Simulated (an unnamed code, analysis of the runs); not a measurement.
# A homologous series of junctions, from trans-(CH=CH)1 chain with thiolate ends, between Au (111) faces with adatoms, part 3 of 5

Wanted: G and thermopower along the series, and a fit against length.

unnamed code; DFT PBE, plane waves, PAW; relaxation of a junction, electrodes held but for their tips (the session's first sound run).

So far, conductance of the junction (G₀): step 3 (transmission between the leads, 80 atoms, molecule oligoene …) 0.801.

**5. Relaxation of the scattering region, 84 atoms, molecule oligoene 2, thiolate ends, units 2**

This step: DFT PBE, plane waves, PAW; relaxation of a junction, electrodes held but for their tips (unnamed code).

System of this step: trans-(CH=CH)2 chain with thiolate ends, between Au (111) faces with adatoms. The cell holds 84 atoms: 74 Au, 2 S, 4 C and 4 H. Its edges and angles: a = 8.825 Å, b = 8.825 Å, c = 31.120 Å, α = 90.0°, β = 90.0°, γ = 60.0°. Electrodes: Au (111) 3x3 face with an adatom; the apex atoms were set 9.840 Å apart; the free molecule is S/C=C/C=C/S. Regions: lower lead, 37 atoms (37 Au); bridge, 10 atoms (2 S, 4 C and 4 H); upper lead, 37 atoms (37 Au). The structure is stacked along c, and the current runs across the ab planes.

The bridge and the electrodes' tips relax, while 72 atoms stay at the lead's spacing, so that the ends still repeat as a lead.

input.yaml reads:

```yaml
crystal:
  lattice:
    - [8.8246926292, 0.0, 0.0]
    - [4.4123463146, 7.6424079975, 0.0]
    - [0.0, 0.0, 31.1200037637]
  atoms:
    - { symbol: Au, position: [0.722222222, 0.722222222, 0.0] }
    - { symbol: Au, position: [0.722222222, 0.055555556, 0.0] }
    - { symbol: Au, position: [0.722222222, 0.388888889, 0.0] }
    - { symbol: Au, position: [0.055555556, 0.722222222, 0.0] }
    - { symbol: Au, position: [0.055555556, 0.055555556, 0.0] }
    - { symbol: Au, position: [0.055555556, 0.388888889, 0.0] }
    - { symbol: Au, position: [0.388888889, 0.722222222, 0.0] }
    - { symbol: Au, position: [0.388888889, 0.055555556, 0.0] }
    - { symbol: Au, position: [0.388888889, 0.388888889, 0.0] }
    - { symbol: Au, position: [0.833333333, 0.833333333, 0.077177919] }
    - { symbol: Au, position: [0.833333333, 0.166666667, 0.077177919] }
    - { symbol: Au, position: [0.833333333, 0.5, 0.077177919] }
    - { symbol: Au, position: [0.166666667, 0.833333333, 0.077177919] }
    - { symbol: Au, position: [0.166666667, 0.166666667, 0.077177919] }
    - { symbol: Au, position: [0.166666667, 0.5, 0.077177919] }
    - { symbol: Au, position: [0.5, 0.833333333, 0.077177919] }
    - { symbol: Au, position: [0.5, 0.166666667, 0.077177919] }
    - { symbol: Au, position: [0.5, 0.5, 0.077177919] }
    - { symbol: Au, position: [0.944444444, 0.944444444, 0.154355837] }
    - { symbol: Au, position: [0.944444444, 0.277777778, 0.154355837] }
    - { symbol: Au, position: [0.944444444, 0.611111111, 0.154355837] }
    - { symbol: Au, position: [0.277777778, 0.944444444, 0.154355837] }
    - { symbol: Au, position: [0.277777778, 0.277777778, 0.154355837] }
    - { symbol: Au, position: [0.277777778, 0.611111111, 0.154355837] }
    - { symbol: Au, position: [0.611111111, 0.944444444, 0.154355837] }
    - { symbol: Au, position: [0.611111111, 0.277777778, 0.154355837] }
    - { symbol: Au, position: [0.611111111, 0.611111111, 0.154355837] }
    - { symbol: Au, position: [0.055555556, 0.055555556, 0.231533756] }
    - { symbol: Au, position: [0.055555556, 0.388888889, 0.231533756] }
    - { symbol: Au, position: [0.055555556, 0.722222222, 0.231533756] }
    - { symbol: Au, position: [0.388888889, 0.055555556, 0.231533756] }
    - { symbol: Au, position: [0.388888889, 0.388888889, 0.231533756] }
    - { symbol: Au, position: [0.388888889, 0.722222222, 0.231533756] }
    - { symbol: Au, position: [0.722222222, 0.055555556, 0.231533756] }
    - { symbol: Au, position: [0.722222222, 0.388888889, 0.231533756] }
    - { symbol: Au, position: [0.722222222, 0.722222222, 0.231533756] }
    - { symbol: Au, position: [0.5, 0.5, 0.30330922] }
    - { symbol: S, position: [0.342234985, 0.500000482, 0.363170687] }
    - { symbol: C, position: [0.480087826, 0.50000033, 0.402669763] }
    - { symbol: C, position: [0.44378662, 0.499999834, 0.444481999] }
    - { symbol: C, position: [0.556213917, 0.499999657, 0.478340157] }
    - { symbol: C, position: [0.519912882, 0.49999892, 0.520152382] }
    - { symbol: S, position: [0.657765775, 0.499998579, 0.559651456] }
    - { symbol: H, position: [0.597642657, 0.500000864, 0.392333973] }
    - { symbol: H, position: [0.325198976, 0.499999534, 0.454142597] }
    - { symbol: H, position: [0.674801497, 0.499999978, 0.468679556] }
    - { symbol: H, position: [0.402358204, 0.499998194, 0.530488167] }
    - { symbol: Au, position: [0.5, 0.5, 0.619512861] }
    - { symbol: Au, position: [0.277777778, 0.277777778, 0.691288325] }
    - { symbol: Au, position: [0.277777778, 0.611111111, 0.691288325] }
    - { symbol: Au, position: [0.277777778, 0.944444444, 0.691288325] }
    - { symbol: Au, position: [0.611111111, 0.277777778, 0.691288325] }
    - { symbol: Au, position: [0.611111111, 0.611111111, 0.691288325] }
    - { symbol: Au, position: [0.611111111, 0.944444444, 0.691288325] }
    - { symbol: Au, position: [0.944444444, 0.277777778, 0.691288325] }
    - { symbol: Au, position: [0.944444444, 0.611111111, 0.691288325] }
    - { symbol: Au, position: [0.944444444, 0.944444444, 0.691288325] }
    - { symbol: Au, position: [0.388888889, 0.388888889, 0.768466244] }
    - { symbol: Au, position: [0.388888889, 0.722222222, 0.768466244] }
    - { symbol: Au, position: [0.388888889, 0.055555556, 0.768466244] }
    - { symbol: Au, position: [0.722222222, 0.388888889, 0.768466244] }
    - { symbol: Au, position: [0.722222222, 0.722222222, 0.768466244] }
    - { symbol: Au, position: [0.722222222, 0.055555556, 0.768466244] }
    - { symbol: Au, position: [0.055555556, 0.388888889, 0.768466244] }
    - { symbol: Au, position: [0.055555556, 0.722222222, 0.768466244] }
    - { symbol: Au, position: [0.055555556, 0.055555556, 0.768466244] }
    - { symbol: Au, position: [0.5, 0.5, 0.845644163] }
    - { symbol: Au, position: [0.5, 0.833333333, 0.845644163] }
    - { symbol: Au, position: [0.5, 0.166666667, 0.845644163] }
    - { symbol: Au, position: [0.833333333, 0.5, 0.845644163] }
    - { symbol: Au, position: [0.833333333, 0.833333333, 0.845644163] }
    - { symbol: Au, position: [0.833333333, 0.166666667, 0.845644163] }
    - { symbol: Au, position: [0.166666667, 0.5, 0.845644163] }
    - { symbol: Au, position: [0.166666667, 0.833333333, 0.845644163] }
    - { symbol: Au, position: [0.166666667, 0.166666667, 0.845644163] }
    - { symbol: Au, position: [0.611111111, 0.611111111, 0.922822081] }
    - { symbol: Au, position: [0.611111111, 0.944444444, 0.922822081] }
    - { symbol: Au, position: [0.611111111, 0.277777778, 0.922822081] }
    - { symbol: Au, position: [0.944444444, 0.611111111, 0.922822081] }
    - { symbol: Au, position: [0.944444444, 0.944444444, 0.922822081] }
    - { symbol: Au, position: [0.944444444, 0.277777778, 0.922822081] }
    - { symbol: Au, position: [0.277777778, 0.611111111, 0.922822081] }
    - { symbol: Au, position: [0.277777778, 0.944444444, 0.922822081] }
    - { symbol: Au, position: [0.277777778, 0.277777778, 0.922822081] }
kpoints:
  mp_grid: { grid: [2, 2, 1] }
scf:
  occupations: { method: fermi_dirac, width: 0.1 }
hamiltonian:
  xc: pbe
relax:
  constraints:
    - { sites: [0, 1, 2, 3, 4, 5, 6, 7, 8, 9, 10, 11, 12, 13, 14, 15, 16, 17, 18, 19, 20, 21, 22, 23, 24, 25, 26, 27, 28, 29, 30, 31, 32, 33, 34, 35, 48, 49, 50, 51, 52, 53, 54, 55, 56, 57, 58, 59, 60, 61, 62, 63, 64, 65, 66, 67, 68, 69, 70, 71, 72, 73, 74, 75, 76, 77, 78, 79, 80, 81, 82, 83] }
  f_tol: 0.05
  max_steps: 35
```

On the command line:

```bash
$ dft run input.yaml --threads 16 --pin off --max-ram 61440MiB --backend cuda --events-out ev --progress --plain --runs-dir out --max-vram 78GiB
```

Numbers of over 12 decimals in the logs are rounded to 6 here.

The log of the run:

```text
[...]
SCF 1 converged in 7 iterations: F = -975912.535038 eV  dr2 = 5.60e-5
[...]
relax step   2: F+E_penalty+E_count = -975912.62639793 eV  Δ(F+E_penalty+E_count) = -9.136e-2 eV  max|allowed force component| = 1.201e0 eV/Å  Δτ_max = 0.1905 Å  (7 SCF iters, dr2 threshold 1.00e-4 eV, accepted)
[...]
- { symbol: C, position: [0.511270, 0.499112, 0.520581] }
    - { symbol: S, position: [0.614833, 0.540499, 0.560951] }
    - { symbol: H, position: [0.583288, 0.542161, 0.394390] }
    - { symbol: H, position: [0.362266, 0.442080, 0.452737] }
    - { symbol: H, position: [0.637734, 0.557920, 0.470086] }
    - { symbol: H, position: [0.416712, 0.457839, 0.528432] }
[...]
- { symbol: Au, position: [0.944444444, 0.277778, 0.922822] }
    - { symbol: Au, position: [0.277777778, 0.611111, 0.922822] }
    - { symbol: Au, position: [0.277778, 0.944444, 0.922822] }
    - { symbol: Au, position: [0.277778, 0.277778, 0.922822] }
```

It took 22 s on 1 × NVIDIA GB200 with 16 threads of Arm Neoverse V2, shared host; peak memory 1.9 GiB; 69 s of CPU time.

Step by step:

| step | energy less that of the first step (eV) | largest force component (eV/Å) |
| --- | --- | --- |
| 1 | 0.0000 | 2.2621 |
| 2 | -0.0914 | 1.2011 |
| 3 | -0.2139 | 0.6023 |
| 4 | -0.2235 | 0.4139 |
| 5 | -0.2354 | 0.0515 |
| 6 | -0.2371 | 0.0231 |
| 7 | -0.2381 | 0.0293 |
| 8 | -0.2389 | 0.0790 |
| 9 | -0.2399 | 0.0589 |
| 10 | -0.2410 | 0.0730 |
| 11 | -0.2414 | 0.0926 |
| 12 | -0.2425 | 0.0390 |
| 13 | -0.2425 | 0.0386 |

The atoms that moved most (Å):

| atom | dx | dy | dz | length |
| --- | --- | --- | --- | --- |
| H46 | -0.072 | 0.443 | 0.044 | 0.451 |
| H45 | 0.072 | -0.443 | -0.044 | 0.451 |
| S43 | -0.200 | 0.310 | 0.040 | 0.371 |
| S38 | 0.200 | -0.310 | -0.040 | 0.371 |
| H44 | 0.059 | 0.322 | 0.064 | 0.334 |
| H47 | -0.059 | -0.322 | -0.064 | 0.334 |
| C41 | -0.043 | 0.126 | -0.008 | 0.134 |
| C40 | 0.043 | -0.126 | 0.008 | 0.134 |

The largest force component on a free atom ends at 0.039 eV/Å, under the limit of 0.05. The apex atoms end 10.05 Å apart, and their nearest bridge atoms lie at 2.28 Å (Au–S) and 2.28 Å (Au–S).

**6. Transmission, 84 atoms, molecule oligoene 2, thiolate ends, units 2**

This step: DFT PBE, plane waves, PAW; transmission of a junction between electrodes (unnamed code).

The transmission is computed for this geometry in the same way.

input.yaml reads:

```yaml
crystal:
  lattice:
    - [8.8246926292, 0.0, 0.0]
    - [4.4123463146, 7.6424079975, 0.0]
    - [0.0, 0.0, 31.1200037637]
  atoms:
    - { symbol: Au, position: [0.722222222, 0.722222222, 4.1e-09] }
    - { symbol: Au, position: [0.722222222, 0.055555556, 4.1e-09] }
    - { symbol: Au, position: [0.722222222, 0.388888889, 4.1e-09] }
    - { symbol: Au, position: [0.055555556, 0.722222222, 4.1e-09] }
    - { symbol: Au, position: [0.055555556, 0.055555556, 4.1e-09] }
    - { symbol: Au, position: [0.055555556, 0.388888889, 4.1e-09] }
    - { symbol: Au, position: [0.388888889, 0.722222222, 4.1e-09] }
    - { symbol: Au, position: [0.388888889, 0.055555556, 4.1e-09] }
    - { symbol: Au, position: [0.388888889, 0.388888889, 4.1e-09] }
    - { symbol: Au, position: [0.833333333, 0.833333333, 0.0771779226] }
    - { symbol: Au, position: [0.833333333, 0.166666667, 0.0771779226] }
    - { symbol: Au, position: [0.833333333, 0.5, 0.0771779226] }
    - { symbol: Au, position: [0.166666667, 0.833333333, 0.0771779226] }
    - { symbol: Au, position: [0.166666667, 0.166666667, 0.0771779226] }
    - { symbol: Au, position: [0.166666667, 0.5, 0.0771779226] }
    - { symbol: Au, position: [0.5, 0.833333333, 0.0771779226] }
    - { symbol: Au, position: [0.5, 0.166666667, 0.0771779226] }
    - { symbol: Au, position: [0.5, 0.5, 0.0771779226] }
    - { symbol: Au, position: [0.944444444, 0.944444444, 0.1543558411] }
    - { symbol: Au, position: [0.944444444, 0.277777778, 0.1543558411] }
    - { symbol: Au, position: [0.944444444, 0.611111111, 0.1543558411] }
    - { symbol: Au, position: [0.277777778, 0.944444444, 0.1543558411] }
    - { symbol: Au, position: [0.277777778, 0.277777778, 0.1543558411] }
    - { symbol: Au, position: [0.277777778, 0.611111111, 0.1543558411] }
    - { symbol: Au, position: [0.611111111, 0.944444444, 0.1543558411] }
    - { symbol: Au, position: [0.611111111, 0.277777778, 0.1543558411] }
    - { symbol: Au, position: [0.611111111, 0.611111111, 0.1543558411] }
    - { symbol: Au, position: [0.055555556, 0.055555556, 0.2315337601] }
    - { symbol: Au, position: [0.055555556, 0.388888889, 0.2315337601] }
    - { symbol: Au, position: [0.055555556, 0.722222222, 0.2315337601] }
    - { symbol: Au, position: [0.388888889, 0.055555556, 0.2315337601] }
    - { symbol: Au, position: [0.388888889, 0.388888889, 0.2315337601] }
    - { symbol: Au, position: [0.388888889, 0.722222222, 0.2315337601] }
    - { symbol: Au, position: [0.722222222, 0.055555556, 0.2315337601] }
    - { symbol: Au, position: [0.722222222, 0.388888889, 0.2315337601] }
    - { symbol: Au, position: [0.722222222, 0.722222222, 0.2315337601] }
    - { symbol: Au, position: [0.5011731019, 0.4980562806, 0.3000160639] }
    - { symbol: S, position: [0.385166637, 0.4595010293, 0.3618707775] }
    - { symbol: C, position: [0.4887296922, 0.5008876986, 0.4022408821] }
    - { symbol: C, position: [0.4569223748, 0.4834740767, 0.4447320161] }
    - { symbol: C, position: [0.5430776252, 0.5165259233, 0.478090073] }
    - { symbol: C, position: [0.5112703078, 0.4991123014, 0.520581207] }
    - { symbol: S, position: [0.614833363, 0.5404989707, 0.5609513116] }
    - { symbol: H, position: [0.5832882711, 0.542160536, 0.3943896303] }
    - { symbol: H, position: [0.3622661561, 0.4420799211, 0.4527365442] }
    - { symbol: H, position: [0.6377338439, 0.5579200789, 0.4700855449] }
    - { symbol: H, position: [0.4167117289, 0.457839464, 0.5284324588] }
    - { symbol: Au, position: [0.4988268981, 0.5019437194, 0.6228060253] }
    - { symbol: Au, position: [0.277777778, 0.277777778, 0.6912883291] }
    - { symbol: Au, position: [0.277777778, 0.611111111, 0.6912883291] }
    - { symbol: Au, position: [0.277777778, 0.944444444, 0.6912883291] }
    - { symbol: Au, position: [0.611111111, 0.277777778, 0.6912883291] }
    - { symbol: Au, position: [0.611111111, 0.611111111, 0.6912883291] }
    - { symbol: Au, position: [0.611111111, 0.944444444, 0.6912883291] }
    - { symbol: Au, position: [0.944444444, 0.277777778, 0.6912883291] }
    - { symbol: Au, position: [0.944444444, 0.611111111, 0.6912883291] }
    - { symbol: Au, position: [0.944444444, 0.944444444, 0.6912883291] }
    - { symbol: Au, position: [0.388888889, 0.388888889, 0.7684662481] }
    - { symbol: Au, position: [0.388888889, 0.722222222, 0.7684662481] }
    - { symbol: Au, position: [0.388888889, 0.055555556, 0.7684662481] }
    - { symbol: Au, position: [0.722222222, 0.388888889, 0.7684662481] }
    - { symbol: Au, position: [0.722222222, 0.722222222, 0.7684662481] }
    - { symbol: Au, position: [0.722222222, 0.055555556, 0.7684662481] }
    - { symbol: Au, position: [0.055555556, 0.388888889, 0.7684662481] }
    - { symbol: Au, position: [0.055555556, 0.722222222, 0.7684662481] }
    - { symbol: Au, position: [0.055555556, 0.055555556, 0.7684662481] }
    - { symbol: Au, position: [0.5, 0.5, 0.8456441666] }
    - { symbol: Au, position: [0.5, 0.833333333, 0.8456441666] }
    - { symbol: Au, position: [0.5, 0.166666667, 0.8456441666] }
    - { symbol: Au, position: [0.833333333, 0.5, 0.8456441666] }
    - { symbol: Au, position: [0.833333333, 0.833333333, 0.8456441666] }
    - { symbol: Au, position: [0.833333333, 0.166666667, 0.8456441666] }
    - { symbol: Au, position: [0.166666667, 0.5, 0.8456441666] }
    - { symbol: Au, position: [0.166666667, 0.833333333, 0.8456441666] }
    - { symbol: Au, position: [0.166666667, 0.166666667, 0.8456441666] }
    - { symbol: Au, position: [0.611111111, 0.611111111, 0.9228220851] }
    - { symbol: Au, position: [0.611111111, 0.944444444, 0.9228220851] }
    - { symbol: Au, position: [0.611111111, 0.277777778, 0.9228220851] }
    - { symbol: Au, position: [0.944444444, 0.611111111, 0.9228220851] }
    - { symbol: Au, position: [0.944444444, 0.944444444, 0.9228220851] }
    - { symbol: Au, position: [0.944444444, 0.277777778, 0.9228220851] }
    - { symbol: Au, position: [0.277777778, 0.611111111, 0.9228220851] }
    - { symbol: Au, position: [0.277777778, 0.944444444, 0.9228220851] }
    - { symbol: Au, position: [0.277777778, 0.277777778, 0.9228220851] }
kpoints:
  mp_grid: { grid: [4, 4, 1] }
scf:
  occupations: { method: fermi_dirac, width: 0.1 }
hamiltonian:
  xc: pbe
output:
  transmission: { leads: [[75, 0]], e_range: [-0.7, 0.7], de: 0.035, kmesh: [4, 4] }
  dos: { projected: true, e_range: [-5, 4] }
  write_potential: true
  write_density: true
  volumetric_format: npy
```

The log of the run:

```text
[...]
Crystal: 84 atoms, lattice volume = 2098.792 Å³
Basis set: ecut = 420 eV, 40995 PW (Γ)
Bands: 863, of which v1, the nominal top of the filled ones, is band 719 counted from 1 (718 counted from 0)
Symmetry: 2 space group operations
[...]
k-points: 10 of 16
[...]
transmission: 480 of 480 steps passed
[...]
SCF converged after 11 iterations
[...]
--- Transmission ---
  basis      : 595 plane waves across, 48 finite elements along
  points     : 10, standing for a mesh of 4 x 4
  on the GPU : 10 of these points
[...]
filled         : 3.2 meV over the level at which it is neutral
    channels       : 7.687500e0 a spin
[...]
junction   : crystal 0 to crystal 0, -0.50 to 28.22 Å
    transmission   : 8.604826e-1 a spin
[...]
resistance     : 1.0234e-2 Ω µm² beyond half of each lead's own
```

It took 2.7 min on 1 × NVIDIA GB200 with 16 threads; peak memory 18 GiB; 18 min of CPU time.

The conductance is 0.766 G₀. The conductance is 0.96 times that of the last run that gave one. The lead's Hamiltonian steps by 23.7 meV, which the program lets pass, though it counts in the error estimate. The largest term of the program's error estimate is 32 %, from the steps of its leads' Hamiltonians or their offsets.

**7. Landauer integrals, 84 atoms**

This step: Landauer integrals over the computed T(E), interpolated linearly between its energies (analysis of the runs above).

The thermopower is 24.6 μV/K. The Lorenz ratio is 0.71, where the Wiedemann-Franz law gives 1. These values rest on a semilocal level alignment and on the mesh across the current. Moving the level by up to 0.1 eV either way gives -47 to 72 μV/K.

(Continued in part 4 of 5.)

[Logs are printed without paths, hosts, clocks, repeated set-up lines and the standing remarks that a program may print on its own settings, such as how far it seeks lower states.]

[Hosts, paths, dates, database ids (printed as entryN), source tags and the programs' standing remarks are cut or masked in the printed files.]
